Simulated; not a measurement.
# Phonon-limited resistivity of PW (Pnma)

Question: is the lattice of PW (Pnma) stable, and if so, what are its coupling constant and resistivity?

Main program and level: unnamed code; DFT PBEsol, scalar-relativistic, plane waves, PAW; PAW set soft_1.

This is a report of a sequence of runs, with most program output left out.

## Step 1: The structure

The structure is orthorhombic, space group Pnma (No. 62). Conventional cell: a = 5.717 Å, b = 3.238 Å, c = 6.219 Å, α = 90.00°, β = 90.00°, γ = 90.00°. Nearest to P lie 5 W at 2.36 to 2.51 Å. Nearest to W lie 5 P at 2.36 to 2.51 Å. Farther neighbours are not listed.

## Step 2: Rough relaxation

The start is far from rest, so a relaxation with loose thresholds does the first part.

The input, input.yaml:

```yaml
crystal:
  lattice:
    - [5.717, 0.0, 0.0]
    - [0.0, 3.238, 0.0]
    - [0.0, 0.0, 6.219]
  atoms:
    - { symbol: P, position: [0.8, 0.75, 0.62] }
    - { symbol: P, position: [0.2, 0.25, 0.38] }
    - { symbol: P, position: [0.7, 0.25, 0.12] }
    - { symbol: P, position: [0.3, 0.75, 0.88] }
    - { symbol: W, position: [0.0, 0.75, 0.175] }
    - { symbol: W, position: [0.0, 0.25, 0.825] }
    - { symbol: W, position: [0.5, 0.25, 0.675] }
    - { symbol: W, position: [0.5, 0.75, 0.325] }
kpoints:
  mp_grid: { grid: [4, 6, 4] }
hamiltonian:
  xc: pbesol
  pseudopotentials: { kind: paw, paw: { folder: soft_1 }, xc_functional: pbe }
scf:
  occupations: { method: gaussian, width: 0.1 }
output:
  forces: true
  stress: true
  eigenvalues: true
relax:
  adjacent_minimum: "off"
  f_tol: 0.05
  max_steps: 80
  cell: { stress_tol: 0.5 }
```

On the command line:

```bash
dft run input.yaml --threads 8 --pin off --max-ram 20480MiB --backend cpu --events-out ev --progress --plain --runs-dir out
```

The job ended after 15 s (8 threads of Arm Neoverse V1, shared host; peak memory 0.64 GiB; 1.9 min of CPU time).

Step by step:

```csv
step,energy less that of the first step (eV),largest force component (eV/Å),pressure (GPa),volume (Å³)
1,0.0000,2.9108,15.78,115.12
2,-1.8847,1.3680,-4.35,119.36
3,-2.3101,1.1428,0.99,114.56
4,-2.3085,0.5499,0.83,113.22
5,-2.5110,0.1474,-1.28,115.41
6,-2.5240,0.0999,-0.21,114.54
7,-2.5263,0.0199,0.08,114.40
8*,-2.5260,0.0199,0.07,114.40
```

Relaxation steps marked * repeat the geometry before them on a plane-wave basis chosen anew for their cell, so energy and pressure can jump there. Relaxation step 4 was tried and not accepted.

Forces are held to the 8 operations that the run works with; a distortion that breaks them can't arise in this run.

```csv
"conventional cell, symmetrised",before,after,change
a (Å),5.717,5.696,-0.4 %
b (Å),3.238,3.239,+0.0 %
c (Å),6.219,6.202,-0.3 %
volume (Å³/atom),14.39,14.30,-0.6 %
```

The atoms that moved most (Å, as changes of fractional coordinates times the final cell):

```
atom      dx     dy      dz  length
  P1   0.100  0.000  -0.337   0.351
  P2  -0.100  0.000   0.337   0.351
  P3  -0.100  0.000  -0.337   0.351
  P4   0.100  0.000   0.337   0.351
  W6   0.079  0.000  -0.079   0.111
  W5  -0.079  0.000   0.079   0.111
  W7   0.079  0.000   0.079   0.111
  W8  -0.079  0.000  -0.079   0.111
```

This step gave:

```yaml
pressure: 0.07394 GPa
volume_per_atom: 14.30 Å³/atom
metallic_on_mesh: yes
gap_on_the_k_mesh: 0 eV
```

The largest force is now 0.020 eV/Å and the largest stress component 0.23 GPa.

## Step 3: Relaxation

Lattice constant and positions set the bands and the force constants, so the cell is relaxed first.

input.yaml, the sections that differ from step 2:

```yaml
crystal:
  lattice:
    - [5.6956308096, 0.0, 0.0]
    - [0.0, 3.2386706801, 0.0]
    - [0.0, 0.0, 6.2016966329]
  atoms:
    - { symbol: P, position: [0.8175170529, 0.75, 0.5656620387] }
    - { symbol: P, position: [0.1824829471, 0.25, 0.4343379613] }
    - { symbol: P, position: [0.6824829471, 0.25, 0.0656620387] }
    - { symbol: P, position: [0.3175170529, 0.75, 0.9343379613] }
    - { symbol: W, position: [-0.0138091907, 0.75, 0.1876991535] }
    - { symbol: W, position: [0.0138091907, 0.25, 0.8123008465] }
    - { symbol: W, position: [0.5138091907, 0.25, 0.6876991535] }
    - { symbol: W, position: [0.4861908093, 0.75, 0.3123008465] }
kpoints:
  mp_grid: { grid: [6, 8, 4] }
relax:
  adjacent_minimum: "off"
  f_tol: 0.005
  max_steps: 80
  cell: { stress_tol: 0.05 }
# hamiltonian, scf, output: as in step 2
```

It took 16 s on 8 threads; peak memory 0.71 GiB; 2 min of CPU time.

The steps of the relaxation:

```
step  energy less that of the first step (eV)  largest force component (eV/Å)  pressure (GPa)  volume (Å³)
   1                                   0.0000                          0.0465           -0.01       114.40
   2                                  -0.0001                          0.0369           -0.24       114.27
   3                                  -0.0022                          0.0245            0.00       114.25
   4                                  -0.0023                          0.0156            0.02       114.23
   5                                  -0.0023                          0.0009           -0.03       114.23
   6                                  -0.0022                          0.0009           -0.03       114.23
```

The log counts 1 steps on a newly chosen plane-wave basis, not all of them marked here; energy and pressure can jump at such steps.

| conventional cell, symmetrised | before | after | change |
| --- | --- | --- | --- |
| a (Å) | 5.696 | 5.691 | -0.1 % |
| b (Å) | 3.239 | 3.227 | -0.4 % |
| c (Å) | 6.202 | 6.220 | +0.3 % |
| volume (Å³/atom) | 14.30 | 14.28 | -0.1 % |

Numbers from this step:

* pressure: -0.02742 GPa
* volume per atom: 14.28 Å³/atom

The largest force is now 8.6e-4 eV/Å and the largest stress component 0.037 GPa.

## Step 4: Relaxing tightly for phonons

Residual forces and stress shift phonon frequencies, so the cell is relaxed again, with tight thresholds and the mesh and smearing of this input.

The input, input.yaml:

```yaml
crystal:
  lattice:
    - [5.6909620389, 0.0, 0.0]
    - [0.0, 3.226979197, 0.0]
    - [0.0, 0.0, 6.220290513]
  atoms:
    - { symbol: P, position: [0.8182350979, 0.75, 0.5650386965] }
    - { symbol: P, position: [0.1817649021, 0.25, 0.4349613035] }
    - { symbol: P, position: [0.6817649021, 0.25, 0.0650386965] }
    - { symbol: P, position: [0.3182350979, 0.75, 0.9349613035] }
    - { symbol: W, position: [-0.0133862049, 0.75, 0.1880810729] }
    - { symbol: W, position: [0.0133862049, 0.25, 0.8119189271] }
    - { symbol: W, position: [0.5133862049, 0.25, 0.6880810729] }
    - { symbol: W, position: [0.4866137951, 0.75, 0.3119189271] }
kpoints:
  mp_grid: { grid: [6, 8, 5] }
hamiltonian:
  xc: pbesol
  pseudopotentials: { kind: paw, paw: { folder: soft_1 }, xc_functional: pbe }
scf:
  occupations: { method: methfessel_paxton, width: 0.2 }
output:
  forces: true
  stress: true
  eigenvalues: true
relax:
  adjacent_minimum: "off"
  f_tol: 0.001
  max_steps: 60
  cell: { stress_tol: 0.01 }
```

Run time: 12 s. Hardware: 8 threads; peak memory 0.71 GiB.

Little changed from the start: no atom moved by 0.005 Å and no cell edge by 0.1 %.

This step gave:

```
pressure : 5.97e-5 GPa
```

The largest force is now 5.7e-4 eV/Å and the largest stress component 3.2e-4 GPa, small enough for phonons.

## Step 5: Electron–phonon run: q 2×2×1, k 4×6×3, scattering 8×8×8

The cheapest meshes give a first estimate and the cost of a run.

The input, input.yaml:

```yaml
crystal:
  lattice:
    - [5.6878413114, 0.0, 0.0]
    - [0.0, 3.2266436472, 0.0]
    - [0.0, 0.0, 6.2228042978]
  atoms:
    - { symbol: P, position: [0.8182975838, 0.75, 0.5649239876] }
    - { symbol: P, position: [0.1817024162, 0.25, 0.4350760124] }
    - { symbol: P, position: [0.6817024162, 0.25, 0.0649239876] }
    - { symbol: P, position: [0.3182975838, 0.75, 0.9350760124] }
    - { symbol: W, position: [-0.0132853042, 0.75, 0.1880296913] }
    - { symbol: W, position: [0.0132853042, 0.25, 0.8119703087] }
    - { symbol: W, position: [0.5132853042, 0.25, 0.6880296913] }
    - { symbol: W, position: [0.4867146958, 0.75, 0.3119703087] }
kpoints:
  mp_grid: { grid: [4, 6, 3] }
hamiltonian:
  xc: pbesol
  pseudopotentials: { kind: paw, paw: { folder: soft_1 }, xc_functional: pbe }
scf:
  occupations: { method: methfessel_paxton, width: 0.2 }
output:
  eigenvalues: true
phonons:
  method: dfpt
  qmesh: [2, 2, 1]
  temperatures: { t_max: 1000, t_step: 50 }
  qpath:
    path:
      - [[0.0, 0.0, 0.0], [0.5, 0.0, 0.0], [0.5, 0.5, 0.0], [0.0, 0.5, 0.0], [0.0, 0.0, 0.0], [0.0, 0.0, 0.5], [0.5, 0.0, 0.5], [0.5, 0.5, 0.5], [0.0, 0.5, 0.5], [0.0, 0.0, 0.5]]
      - [[0.5, 0.0, 0.0], [0.5, 0.0, 0.5]]
      - [[0.0, 0.5, 0.0], [0.0, 0.5, 0.5]]
      - [[0.5, 0.5, 0.0], [0.5, 0.5, 0.5]]
    npoints: 10
  electrical_resistivity:
    mesh: [8, 8, 8]
    temperatures: [20.0, 50.0, 80.0, 100.0, 150.0, 200.0, 273.0, 300.0, 400.0, 500.0, 600.0, 800.0]
  superconductivity: { mesh: [8, 8, 8], eliashberg_equations: false }
  electron_occupations: "off"
```

It took 3 min on 8 threads; peak memory 1.9 GiB.

Numbers from this step:

```
zero point energy                                                              : 0.3709 eV/cell
share of imaginary modes in the plain interpolation between solved wavevectors : 0
highest frequency, solved or plainly interpolated                              : 427.9 cm⁻¹
Debye temperature (second moment)                                              : 512 K
resistivity at 300 K                                                           : 37.96 μΩ cm, mean of the axes
coupling constant λ                                                            : 0.3946
density of states at the Fermi level                                           : 1.521 states/eV a spin and cell
log mean phonon energy ħω_log                                                  : 20.01 meV
transport coupling constant λ_tr                                               : 0.3921, 0.4065, 0.4008 (xx, yy, zz)
Drude plasma energy                                                            : 4.034, 3.805, 2.838 eV (xx, yy, zz)
resistivity times mean free path                                               : 13.55, 16.53, 26.06 × 10⁻¹⁶ Ω m² (xx, yy, zz)
second-moment phonon energy ħω₂                                                : 25.37 meV
```

The Eliashberg function α²F has structure finer than the step of the table below, so its rows give means over 2 meV, whole bins alone (the curve runs from 0.207 to 52.8 meV). Peaks (meV: height): α²F 12.6: 0.243, 14.3: 0.254, 18.4: 0.308, 19.7: 0.431, 37.9: 0.234, 40.0: 0.190, 49.1: 0.301; α²F tr 13.1: 0.260, 14.3: 0.291, 18.4: 0.318, 19.3: 0.439, 37.9: 0.232, 40.0: 0.172, 49.1: 0.288.

Table of Eliashberg function α²F by phonon energy; means over each step:

```
phonon energy (meV)      α²F   α²F tr
                  2   3.3e-5   7.7e-6
                  4   7.0e-4   3.1e-4
                  6  0.00292  0.00195
                  8  0.00807  0.00696
                 10   0.0225   0.0211
                 12    0.124    0.129
                 14    0.196    0.221
                 16    0.183    0.197
                 18    0.269    0.277
                 20    0.287    0.282
                 22    0.165    0.161
                 24   0.0227   0.0191
                 26        0        0
                 28        0        0
                 30        0        0
                 32        0        0
                 34        0        0
                 36   0.0238   0.0273
                 38    0.185    0.182
                 40    0.136    0.124
                 42   0.0844   0.0805
                 44   0.0670   0.0621
                 46   0.0632   0.0556
                 48    0.186    0.175
                 50    0.132    0.130
```

Resistivity, by row:

```csv
T (K),ρ_xx (μΩ cm),ρ_yy,ρ_zz,"ρ by Ziman's lowest order, mean","ρ by relaxation times, mean",within 2 % of the coarser mesh
20,0.01314,0.01608,0.03029,0.04043,0.02344,no
50,0.9797,1.209,2.004,1.902,1.394,no
80,3.491,4.329,7.268,5.699,4.9,no
100,5.482,6.767,11.47,8.57,7.679,no
150,10.81,13.14,22.54,16.1,15.06,no
200,16.23,19.53,33.62,23.69,22.52,no
273,24.02,28.72,49.3,34.57,33.17,no
300,26.85,32.08,54.95,38.53,37.04,no
400,37.21,44.46,75.32,53.01,51.12,no
500,47.48,56.93,95.11,67.37,65.01,no
600,57.76,69.66,114.6,81.79,78.88,no
800,78.56,96.28,153.1,111.3,107,no
```

Some states were left unconverged by the eigensolver. By its own test the run is not converged in the mesh. λ = 0.395 and 38.0 μΩ cm at 300 K. The run's own test puts 414 % between its two finest meshes on the component of the resistivity at 300 K that moves most, so it is not converged. By the run's own test λ moves by 9 % between its two finest scattering meshes.

## Step 6: Electron–phonon run: q 2×2×1, k 4×8×4, scattering 8×12×8

The next rung changes the k mesh of the density and its response; the scattering mesh, which samples the Fermi surface.

Changes to input.yaml since step 5:

```diff
@@ -15,3 +15,3 @@
 kpoints:
-  mp_grid: { grid: [4, 6, 3] }
+  mp_grid: { grid: [4, 8, 4] }
 hamiltonian:
@@ -35,5 +35,4 @@
   electrical_resistivity:
-    mesh: [8, 8, 8]
+    mesh: [8, 12, 8]
     temperatures: [20.0, 50.0, 80.0, 100.0, 150.0, 200.0, 273.0, 300.0, 400.0, 500.0, 600.0, 800.0]
-  superconductivity: { mesh: [8, 8, 8], eliashberg_equations: false }
-  electron_occupations: "off"
+  superconductivity: { mesh: [8, 12, 8] }
```

Run time: 4.5 min. Hardware: 8 threads; peak memory 2.6 GiB; 33 min of CPU time.

Numbers from this step:

- zero point energy: 0.3684 eV/cell
- highest frequency, solved or plainly interpolated: 427.7 cm⁻¹
- Debye temperature (second moment): 510 K
- resistivity at 300 K: 40.64 μΩ cm, mean of the axes
- coupling constant λ: 0.4139
- density of states at the Fermi level: 1.506 states/eV a spin and cell
- log mean phonon energy ħω_log: 19.58 meV
- transport coupling constant λ_tr: 0.4124, 0.429, 0.4235 (xx, yy, zz)
- Drude plasma energy: 4.273, 3.564, 2.844 eV (xx, yy, zz)
- resistivity times mean free path: 12.53, 17.48, 25.9 × 10⁻¹⁶ Ω m² (xx, yy, zz)
- second-moment phonon energy ħω₂: 25.02 meV

Some states were left unconverged by the eigensolver. By its own test the run is not converged in the mesh. λ = 0.414 and 40.6 μΩ cm at 300 K, against 0.395 and 38.0 in the run with q 2×2×1, k 4×6×3, scattering 8×8×8 (+4.9 % and +7.1 %). The run's own test puts 40 % between its two finest meshes on the component of the resistivity at 300 K that moves most, more than that change. By the run's own test λ moves by 16 % between its two finest scattering meshes.

## Step 7: Resistivity: scattering mesh 12×16×8

The next rung changes the scattering mesh, which samples the Fermi surface.

Changes to input.yaml since step 6:

```diff
@@ -35,4 +35,4 @@
   electrical_resistivity:
-    mesh: [8, 12, 8]
+    mesh: [12, 16, 8]
     temperatures: [20.0, 50.0, 80.0, 100.0, 150.0, 200.0, 273.0, 300.0, 400.0, 500.0, 600.0, 800.0]
-  superconductivity: { mesh: [8, 12, 8] }
+  superconductivity: { mesh: [12, 16, 8] }
```

The job ended after 5.8 min (8 threads; peak memory 5.1 GiB).

Numbers from this step:

- resistivity at 300 K: 40.54 μΩ cm, mean of the axes
- coupling constant λ: 0.4302
- density of states at the Fermi level: 1.566 states/eV a spin and cell
- log mean phonon energy ħω_log: 19.43 meV
- transport coupling constant λ_tr: 0.4302, 0.4475, 0.4339 (xx, yy, zz)
- Drude plasma energy: 4.294, 3.819, 2.805 eV (xx, yy, zz)
- resistivity times mean free path: 12.08, 16, 26.91 × 10⁻¹⁶ Ω m² (xx, yy, zz)
- second-moment phonon energy ħω₂: 24.86 meV

Solved on the 2×2×1 mesh alone; all other wavevectors are interpolated, and an axis with one point has no dispersion of its own. The phonon branches at the labelled points (cm⁻¹):

```csv
point,branch 1,branch 2,branch 3,branch 4,branch 21,branch 22,branch 23,branch 24
Γ,0,0,0,122,378,409,418,428
halfway,52,54,72,112,380,405,411,424
X,90,90,104,104,389,389,415,415
halfway,97,97,111,111,391,391,408,408
S,102,102,102,102,398,398,398,398
halfway,94,94,118,118,397,397,401,401
Y,97,97,125,125,397,397,404,404
halfway,76,94,99,128,386,397,403,418
Γ,0,0,0,122,378,409,418,428
halfway,42,46,67,114,385,412,413,426
Z,80,80,85,85,400,400,419,419
halfway,89,89,98,98,396,396,414,414
U,107,107,119,119,393,393,409,409
halfway,108,108,110,110,394,394,403,403
R,105,105,105,105,398,398,398,398
halfway,98,98,110,110,397,397,405,405
T,98,98,112,112,398,398,408,408
halfway,102,102,117,117,394,394,411,411
Z,80,80,85,85,400,400,419,419
jump to X,90,90,104,104,389,389,415,415
halfway,100,100,110,110,391,391,412,412
U,107,107,119,119,393,393,409,409
jump to Y,97,97,125,125,397,397,404,404
halfway,97,97,118,118,398,398,406,406
T,98,98,112,112,398,398,408,408
jump to S,102,102,102,102,398,398,398,398
```

Some states were left unconverged by the eigensolver. By its own test the run is not converged in the mesh. λ = 0.430 and 40.5 μΩ cm at 300 K, against 0.414 and 40.6 in the run with q 2×2×1, k 4×8×4, scattering 8×12×8 (+3.9 % and -0.2 %).

[end of part 1 of 2]

[Logs are printed without paths, hosts, clocks, repeated set-up lines and the standing remarks that a program may print on its own settings, such as how far it seeks lower states.]

[Hosts, paths, dates, database ids (printed as entryN), source tags and the programs' standing remarks are cut or masked in the printed files.]
